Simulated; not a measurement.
**2H-VSe2 monolayer in a perpendicular field**

Aim: how the 2H-VSe2 monolayer screens a field along its normal, and what the field does to its bands. A positive field points along +c.

Program: an electronic-structure code. Level of theory: plane-wave DFT, PBE-D3(BJ), built-in PAW. Results are calculated unless marked as measured.

This is a report of a sequence of runs, with most program output left out.

## 1. The starting structure

The cell holds 3 atoms: 2 Se and 1 V. Its edges and angles: a = 3.330 Å, b = 3.330 Å, c = 37.992 Å, α = 90.0°, β = 90.0°, γ = 120.0°. Vacuum lies along c.

## 2. Relaxation

The starting cell is a guess, so the in-plane lattice and the atoms are relaxed first, with the slab cut off from its images along the normal.

Contents of input.yaml:

```yaml
crystal:
  lattice:
    - [3.33, 0.0, 0.0]
    - [-1.665, 2.8838645946, 0.0]
    - [0.0, 0.0, 37.9917668892]
  atoms:
    - { symbol: Se, position: [0.3333333333, 0.6666666667, 0.4540457423] }
    - { symbol: V, position: [0.0, 0.0, 0.5], spin: 1.0 }
    - { symbol: Se, position: [0.3333333333, 0.6666666667, 0.5459542577] }
  periodic: [true, true, false]
magnetization:
  spin_polarized: true
kpoints:
  mp_grid: { grid: [12, 12, 1] }
hamiltonian:
  xc: pbe
  dispersion: d3bj
scf:
  occupations: { method: fermi_dirac, width: 0.05 }
  convergence: { dr2_threshold: 1.0e-09 }
relax:
  f_tol: 0.004
  max_steps: 90
  cell: {}
output:
  write_potential: true
  write_density: true
  volumetric_format: npy
```

Launch:

```console
$ dft run input.yaml --threads 2 --pin off --max-ram 3072MiB --backend cpu --events-out ev --progress --plain --runs-dir out
```

The job ended after 2.1 min (2 threads of Arm Neoverse V2, shared host; peak memory 0.74 GiB; 4.1 min of CPU time).

The steps of the relaxation:

```
step  energy less that of the first step (eV)  largest force component (eV/Å)  volume (Å³)
   1                                   0.0000                          1.7636       364.85
   2                                  -0.2637                          0.6392       364.16
   3                                  -0.2953                          0.1223       359.51
   4                                  -0.2971                          0.0141       357.81
   5                                  -0.2972                          0.0015       357.09
  6*                                  -0.2970                          0.0016       357.09
```

Relaxation steps marked * repeat the geometry before them on a plane-wave basis chosen anew for their cell, so energy and pressure can jump there.

Forces are held to the 12 operations that the run works with; a distortion that breaks them can't arise in this run.

```
cell as run  before  after  change
      a (Å)   3.330  3.294  -1.1 %
      b (Å)   3.330  3.294  -1.1 %
```

The atoms that moved most (Å, along periodic axes as changes of fractional coordinates times the final cell, across vacuum about the mean position):

```
atom     dx     dy      dz  length
 Se3  0.000  0.000  -0.143   0.143
 Se1  0.000  0.000   0.143   0.143
```

The relaxed structure:

```xyz
3
Lattice="3.2944 0.0000 0.0000 -1.6472 2.8531 0.0000 0.0000 0.0000 37.9918" Properties=species:S:1:pos:R:3
Se    0.0000    1.9020   17.3934
V     0.0000    0.0000   18.9959
Se    0.0000    1.9020   20.5983
```

This step gave:

```yaml
energy_at_zero_smearing: -13853.6626 eV
total_moment: 0.9775 μB
site_moments: -0.04521, 0.8783, -0.04521 μB
```

Site moment by atom:

```
atom  site moment (μB)
 Se1            -0.045
  V2             0.878
 Se3            -0.045
```

The lattice constant a goes from 3.330 to 3.294 Å.

## 3. Single point, field 0

A sawtooth potential applies the field, turning back in the middle of the vacuum. With the dipole correction the typed value is the field outside the slab. The induced dipole is small, so the SCF threshold is tight.

The cell differs from the one that the last finished run ended in (c 37.992 → 21.205 Å).

Contents of input.yaml:

```yaml
crystal:
  lattice:
    - [3.2944212794, 0.0, 0.0]
    - [-1.6472106397, 2.8530525187, 0.0]
    - [0.0, 0.0, 21.2049010001]
  atoms:
    - { symbol: Se, position: [0.3333333333, 0.6666666667, 0.4244301824], spin: -0.05 }
    - { symbol: V, position: [0.0, 0.0, 0.5], spin: 0.88 }
    - { symbol: Se, position: [0.3333333333, 0.6666666667, 0.5755698176], spin: -0.05 }
magnetization:
  spin_polarized: true
kpoints:
  mp_grid: { grid: [18, 18, 1] }
  band_path:
    path: [[0, 0, 0], [0.5, 0, 0], [0.33333333, 0.33333333, 0], [0, 0, 0]]
    npoints: 16
hamiltonian:
  xc: pbe
  dispersion: d3bj
scf:
  occupations: { method: fermi_dirac, width: 0.02585 }
  convergence: { dr2_threshold: 1.0e-10 }
efield:
  axis: 3
  dipole_correction: true
  ramp_position: 0.97
  ramp_width: 0.06
  amplitude: 0
output:
  dos: { projected: true, e_range: [-6, 5] }
  write_potential: true
  write_density: true
  volumetric_format: npy
  elf: true
```

Elapsed: 41 s, on 2 threads; peak memory 0.73 GiB; 80 s of CPU time.

Numbers from this step:

- energy at zero smearing: -13853.6648 eV
- total moment: 0.9972 μB
- site moments: -0.04587, 0.8946, -0.04587 μB
- dipole along the normal: -3.04e-6 e·Å
- gap along the path: 0.1329 eV
- ionisation energy, upper face: 5.455 eV
- electron affinity, upper face: 5.322 eV
- gap, the smaller of path and mesh: 0.1329 eV

Running mean over a fixed 2.5 Å (it still follows the layers) of the planar mean; the ramp of the sawtooth is left out. Electron's electrostatic potential energy less the Fermi level against z:

```
z (Å)  electron's electrostatic potential energy less the Fermi level (eV)
  3.0                                                                 5.40
  3.5                                                                 5.40
  4.0                                                                 5.40
  4.5                                                                 5.40
  5.0                                                                 5.40
  5.5                                                                 5.40
  6.0                                                                 5.36
  6.5                                                                 5.23
  7.0                                                                 4.59
  7.5                                                                 2.96
  8.0                                                                0.977
  8.5                                                                -1.05
  9.0                                                                -3.23
  9.5                                                                -5.38
 10.0                                                                -6.30
 10.5                                                                -6.41
 11.0                                                                -6.38
 11.5                                                                -5.93
 12.0                                                                -4.20
 12.5                                                                -1.90
 13.0                                                                0.143
 13.5                                                                 2.16
 14.0                                                                 4.01
 14.5                                                                 5.08
 15.0                                                                 5.33
 15.5                                                                 5.39
 16.0                                                                 5.40
 16.5                                                                 5.40
 17.0                                                                 5.40
 17.5                                                                 5.40
 18.0                                                                 5.40
```

The density of states has structure finer than the step of the table below, so its rows give means over 0.25 eV, whole bins alone (the curve runs from -6 to 2.08 eV). Peaks (eV: height): total -4.350: 4.36, -3.410: 4.44, -3.220: 5.66, -1.400: 7.34, -1.260: 7.93, 1.250: 8.98, 2.020: 7.07; up -4.350: 2.79, -3.490: 2.82, -3.220: 2.89, -1.400: 6.41, -0.730: 2.26, -0.540: 3.02, 1.250: 8.98; down -4.240: 2.38, -3.220: 2.77, -1.920: 1.79, -1.260: 5.51, -1.070: 3.01, 0.400: 3.03, 2.020: 5.77.

Table of density of states by energy, zero at the Fermi level of the run, which the smearing sets inside the gap; means over each step; values in states/eV a cell:

```
energy (eV)  total     up    down
      -5.75      0      0       0
      -5.50  0.421  0.330  0.0907
      -5.25  0.966  0.534   0.431
      -5.00   1.39  0.832   0.560
      -4.75   1.94   1.01   0.925
      -4.50   2.63   1.37    1.26
      -4.25   3.20   1.32    1.89
      -4.00   1.24  0.575   0.665
      -3.75   1.88   1.23   0.649
      -3.50   3.63   2.22    1.40
      -3.25   2.52  0.747    1.78
      -3.00   1.54  0.819   0.722
      -2.75   1.79  0.951   0.839
      -2.50   2.06   1.14   0.922
      -2.25   2.50   1.41    1.09
      -2.00   2.74   1.31    1.43
      -1.75   2.35   1.14    1.21
      -1.50   3.42   2.56   0.853
      -1.25   5.02   2.32    2.70
      -1.00   3.80   1.37    2.43
      -0.75   2.68   1.34    1.34
      -0.50   2.42   2.01   0.411
      -0.25   1.32   1.32       0
       0.00  0.193  0.106  0.0871
       0.25   1.24      0    1.24
       0.50   1.69      0    1.69
       0.75   1.27  0.286   0.979
       1.00   1.29   1.26  0.0268
       1.25   3.28   3.28       0
       1.50   1.38   1.38       0
       1.75   1.03   1.03       0
```

Projected DOS per atom over height of the atomic layer and energy from the Fermi level. Layers: Se V Se from below.

Values in states/eV, 22 rows by 3 columns, each cell a mean:
```
0.42 2.24 0.42
0.22 0.86 0.22
0.28 2.04 0.28
0.07 1.04 0.07
0.10 1.35 0.10
0.04 0.40 0.04
0.15 1.19 0.15
0.66 1.31 0.66
1.38 1.12 1.38
1.43 1.45 1.43
0.75 0.90 0.75
0.79 1.00 0.79
0.69 0.62 0.69
0.68 0.36 0.68
0.96 0.53 0.96
1.11 0.60 1.11
0.60 0.29 0.60
1.26 0.68 1.26
0.76 0.42 0.76
0.48 0.26 0.48
0.21 0.11 0.21
0.00 0.00 0.00
```
Columns: height of the atomic layer (Å) from 9 to 12.2; rows upwards: energy from the Fermi level (eV) from -5.96 to 2.05.

Projected DOS per atom, spin up over height of the atomic layer and energy from the Fermi level. Layers: Se V Se from below.

Ten even steps from '_' (0.00 states/eV) to '@' (2.04 states/eV), each cell a mean:
```
..--..
..==..
..@@..
__::__
______
______
__++__
..++..
::::::
--==--
..::..
..::..
......
......
......
--::--
..__..
::..::
......
..__..
______
______
```
Columns: height of the atomic layer (Å) from 9 to 12.2; rows upwards: energy from the Fermi level (eV) from -5.96 to 2.05.

Projected DOS per atom, spin down over height of the atomic layer and energy from the Fermi level. Layers: Se V Se from below.

Values in states/eV, 22 rows by 3 columns, each cell a mean:
```
0.13 1.46 0.13
0.00 0.00 0.00
0.00 0.00 0.00
0.04 0.58 0.04
0.10 1.35 0.10
0.03 0.35 0.03
0.02 0.04 0.02
0.35 0.27 0.35
0.88 0.67 0.88
0.62 0.49 0.62
0.42 0.41 0.42
0.40 0.39 0.40
0.34 0.23 0.34
0.34 0.15 0.34
0.65 0.31 0.65
0.44 0.18 0.44
0.30 0.14 0.30
0.67 0.32 0.67
0.39 0.18 0.39
0.20 0.09 0.20
0.07 0.03 0.07
0.00 0.00 0.00
```
Columns: height of the atomic layer (Å) from 9 to 12.2; rows upwards: energy from the Fermi level (eV) from -5.96 to 2.05.

Deep bands are left out, so band numbers here count from the lowest band kept and differ from the log's. The electronic bands at the labelled points (eV, zero at the Fermi level of the run, which the smearing sets inside the gap; # counts the bands kept):

```
  point  up #5  up #6  up #7  up #8  down #4  down #5  down #6  down #7
      Γ  -0.74  -0.74  -0.17   2.74    -1.14    -0.41    -0.41     0.87
halfway  -1.24  -1.18  -0.58   1.36    -1.28    -1.16    -0.84     0.40
      M  -1.41  -0.76  -0.69   1.00    -1.91    -1.28    -0.63     0.11
halfway  -2.36  -1.42  -0.26   0.93    -2.47    -2.22    -1.28     0.59
      K  -3.06  -1.50  -0.05   0.70    -3.06    -3.03    -1.33     0.86
halfway  -1.61  -0.89  -0.55   1.25    -2.05    -1.32    -0.84     0.41
      Γ  -0.74  -0.74  -0.17   2.74    -1.14    -0.41    -0.41     0.87
```

Spin density in the ca plane at fractional y = 0.667, with atoms of Se within 0.2 Å of it.

Values in units of 1e-2 e/Å³, 5 rows by 16 columns, each cell a mean:
```
 0.0  0.0  0.0  0.0  0.0  0.0 -0.1  0.1  4.1  4.1  0.1 -0.1  0.0  0.0  0.0  0.0
 0.0  0.0  0.0  0.0  0.0  0.0 -0.2 -0.5  2.6  2.6 -0.5 -0.2  0.0  0.0  0.0  0.0
 0.0  0.0  0.0  0.0  0.0  0.0  0.1 -0.9 -0.2 -0.2 -0.9  0.1  0.0  0.0  0.0  0.0
 0.0  0.0  0.0  0.0  0.0  0.1  0.3  0.0 -0.7 -0.7  0.0  0.3  0.1  0.0  0.0  0.0
 0.0  0.0  0.0  0.0  0.0  0.0 -0.2 -1.0  1.4  1.4 -1.0 -0.2  0.0  0.0  0.0  0.0
```
Columns run along c (16.0 Å, from fractional 0.08 to 0.84 of the cell), rows up along a (3.3 Å). Atoms in or near the plane, at fractional coordinates: Se at (0.42, 0.33), Se at (0.58, 0.33).

ELF in the ca plane at fractional y = 0.667, with atoms of Se within 0.2 Å of it. It is the smooth field of the valence electrons, not physical close to the nuclei.

Ten even steps from '0' (0.00) to '9' (0.89), each cell a mean:
```
00000000000000000123442111134432100000000000
00000000000000000012221111122211000000000000
00000000000000012456664111356665310000000000
00000000000000247888887412688888853100000000
00000000000002479997578523786689985310000000
00000000000002589994257524773279996410000000
00000000000002579996367524774489986310000000
00000000000001368998788523788899974200000000
00000000000000124678876311478877631000000000
```
Columns run along c (16.0 Å, from fractional 0.08 to 0.84 of the cell), rows up along a (3.3 Å). Atoms in or near the plane, at fractional coordinates: Se at (0.42, 0.33), Se at (0.58, 0.33).

Valence density in the ca plane at fractional y = 0.667, with atoms of Se within 0.2 Å of it. It is the smooth field of the valence electrons, not physical close to the nuclei.

Ten steps, logarithmic in the rise over the least value, from '0' (0 e/Å³) to '9' (30 e/Å³), each cell a mean:
```
00000000000000000000111111111100000000000000
00000000000000000000011111111000000000000000
00000000000000000011111111111110000000000000
00000000000000000123322111123321000000000000
00000000000000000136752111236752100000000000
00000000000000000258973111259973100000000000
00000000000000000248963111248863100000000000
00000000000000000124532111124432000000000000
00000000000000000011221111112211000000000000
```
Columns run along c (16.0 Å, from fractional 0.08 to 0.84 of the cell), rows up along a (3.3 Å). Atoms in or near the plane, at fractional coordinates: Se at (0.42, 0.33), Se at (0.58, 0.33).

The gap is 0.13 eV, with the valence edge 5.45 eV and the conduction edge 5.32 eV under the upper vacuum level.

## 4. Single point, field 0.1 V/Å

input.yaml, as its differences from that of step 3:

```diff
@@ -27,5 +27,4 @@
   ramp_width: 0.06
-  amplitude: 0
+  amplitude: 0.1
 output:
-  dos: { projected: true, e_range: [-6, 5] }
   write_potential: true
@@ -33,2 +32 @@
   volumetric_format: npy
-  elf: true
```

It took 41 s on 2 threads; peak memory 0.73 GiB; 81 s of CPU time.

The dipole is 0.0287 e·Å, and the gap 0.133 eV.

## 5. Atoms held, field -0.1 V/Å

input.yaml, as its differences from that of step 4:

```diff
@@ -27,3 +27,3 @@
   ramp_width: 0.06
-  amplitude: 0.1
+  amplitude: -0.1
 output:
```

Elapsed: 41 s, on 2 threads; peak memory 0.72 GiB.

The dipole is -0.0287 e·Å, and the gap 0.133 eV.

## 6. Response, atoms held

This step: plane-wave DFT, PBE-D3(BJ), built-in PAW; response to a field along the normal, atoms held.

The dipoles give the slope, and the difference of two potentials shows where the field is screened.

Numbers from this step:

| Item | Value |
| --- | --- |
| equivalent conductor thickness p/(ε₀AE) | 5.531 Å |
| distance between the outer atoms | 3.205 Å |

Table of dipole of the cell by applied field:

```
applied field (V/Å)  dipole of the cell (e·Å)
            -0.1000                   -0.0287
             0.0000                   -3.0e-6
             0.1000                    0.0287
```

The total moment stays at 0.997 μB for applied field from -0.1 to 0.1 V/Å.

Local field over the applied field, running mean. From the potentials at -0.1 and 0.1 V/Å; running mean over 2.5 Å. The local field over applied field by z:

```
z (Å)  local field over applied field
 4.12                           0.999
 4.42                           0.999
 4.86                           0.996
 5.15                           0.993
 5.60                           0.982
 5.89                           0.968
 6.18                           0.943
 6.63                           0.875
 6.92                           0.803
 7.22                           0.712
 7.66                           0.560
 7.95                           0.455
 8.39                           0.299
 8.69                           0.204
 8.98                           0.130
 9.42                          0.0664
 9.72                          0.0484
10.01                          0.0364
10.46                          0.0221
10.75                          0.0221
11.19                          0.0364
11.49                          0.0484
11.78                          0.0664
12.22                           0.130
12.52                           0.204
12.81                           0.299
13.25                           0.455
13.55                           0.560
13.99                           0.712
14.28                           0.803
14.58                           0.875
15.02                           0.943
15.31                           0.968
15.61                           0.982
16.05                           0.993
16.35                           0.996
16.79                           0.999
17.08                           0.999
```

Electrons, planar mean, per unit field. Table of induced electron density by z:

```
z (Å)  induced electron density (e/Å³ per V/Å)
 4.12                                   2.8e-6
 4.56                                   7.8e-6
 5.01                                   2.2e-5
 5.45                                   5.8e-5
 5.89                                   1.5e-4
 6.33                                   3.7e-4
 6.77                                   8.6e-4
 7.22                                  0.00183
 7.66                                  0.00322
 8.10                                  0.00346
 8.54                                  0.00134
 8.98                                   7.0e-4
 9.42                                   8.3e-4
 9.87                                  -5.9e-4
10.31                                  -7.6e-4
10.90                                   7.6e-4
11.34                                   5.9e-4
11.78                                  -8.3e-4
12.22                                  -7.0e-4
12.66                                 -0.00134
13.11                                 -0.00346
13.55                                 -0.00322
13.99                                 -0.00183
14.43                                  -8.6e-4
14.87                                  -3.7e-4
15.31                                  -1.5e-4
15.76                                  -5.8e-5
16.20                                  -2.2e-5
16.64                                  -7.8e-6
17.08                                  -2.8e-6
```

By hand: between -0.1 and 0.1 V/Å the dipole changes by 0.05746 e·Å, a slope of 0.2873 e·Å²/V. A perfect conductor of thickness t has p = ε₀AEt, so t = 180.95 × 0.2873 / 9.399 = 5.53 Å (e/ε₀ = 180.95 V·Å, A in Å²).

The induced dipole is that of a conductor 5.53 Å thick.

## 7. Results

```yaml
gap_without_field: 0.133 eV
ionisation_energy_upper_face: 5.45 eV
electron_affinity_upper_face: 5.32 eV
equivalent_conductor_thickness_atoms_held: 5.53 Å
```

**Reading.** The induced dipole equals that of a perfect conductor 5.53 Å thick, while the outer atoms lie 3.20 Å apart; an out-of-plane ε follows only once a thickness t is chosen, by 1 − 1/ε = 5.53 Å / t. The gap stays within 0.01 eV of 0.13 eV over the fields run, up to 0.1 V/Å in size. Semilocal functionals give gaps that are too small, and excitons are not included. The magnetic order is the one reached from the typed start; other orders were not compared. Spin-orbit coupling is left out.

[Logs are printed without paths, hosts, clocks, repeated set-up lines and the standing remarks that a program may print on its own settings, such as how far it seeks lower states.]

[Hosts, paths, dates, database ids (printed as entryN), source tags and the programs' standing remarks are cut or masked in the printed files.]

[Maps of the electrostatic potential energy from the program leave out the sawtooth potential of an applied field or a dipole correction, so their vacuum need not be flat; planar profiles and work functions include it.]
